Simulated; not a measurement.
In doubt: masses and optical values from hybrid runs of this build are listed as unsure (in some of the runs), which bears on the screening that GW takes from such a start.

System: ZrSe2 (1T monolayer).

The cell holds 3 atoms: 1 Zr and 2 Se. Cell: a = 3.764 Å, b = 3.764 Å, c = 29.600 Å, α = 90.0°, β = 90.0°, γ = 120.0°. Vacuum lies along c.

```xyz
3
Lattice="3.7637 0.0000 0.0000 -1.8818 3.2594 0.0000 0.0000 0.0000 29.6000" Properties=species:S:1:pos:R:3
Zr    0.0000    0.0000   14.8000
Se    0.0000    2.1729   16.3881
Se    1.8818    1.0865   13.2119
```

The structure was relaxed with PBE-D3(BJ). The runs that relaxed it are not among those shown.

Gaps computed with an electronic-structure code without a self-energy: HSE06 1.06 eV.

**Question.** What gap should G0W0 on HSE06 give (6×6×1 mesh, 248 empty bands, screening to 45 eV, PAW set soft_1 files)?

About 1.53 eV: on its mesh the run moves the gap from 1.06 eV by +0.46 eV. Bands and cutoff are finite, so the gap is not at the basis limit. The miss can reach some tenths of an eV and take either sign; the mesh is an error of its own. The mesh in the plane is coarse for a sheet; gap and any exciton binding can still move on denser ones. The many-body steps are scalar-relativistic: spin-orbit coupling is not in them.

Measured cost of the runs behind these results (HSE06, ZrSe2, 3 atoms, k-mesh 6×6×1, cutoff 420 eV), all on 8 threads of Arm Neoverse V1, shared host:

| run | empty bands | screening cutoff | frequencies | wall time |
| --- | --- | --- | --- | --- |
| SCF and bands | – | – | – | 40 s |
| G0W0 | 248 | 45 eV | contour deformation | 3 min |

[Paths, hosts, dates, memory and timing lines, banners, echoed tables and standing remarks are left out of the program output.]

[Logs are printed without paths, hosts, clocks, repeated set-up lines and the standing remarks that a program may print on its own settings, such as how far it seeks lower states.]

[Runs of the session that timed out or met a known fault of the program may be left out.]

[Cells called generated may have been cut or substituted from an entry of the Crystallography Open Database or the Materials Project.]

[Hosts, paths, dates, database ids (printed as entryN), source tags and the programs' standing remarks are cut or masked in the printed files.]
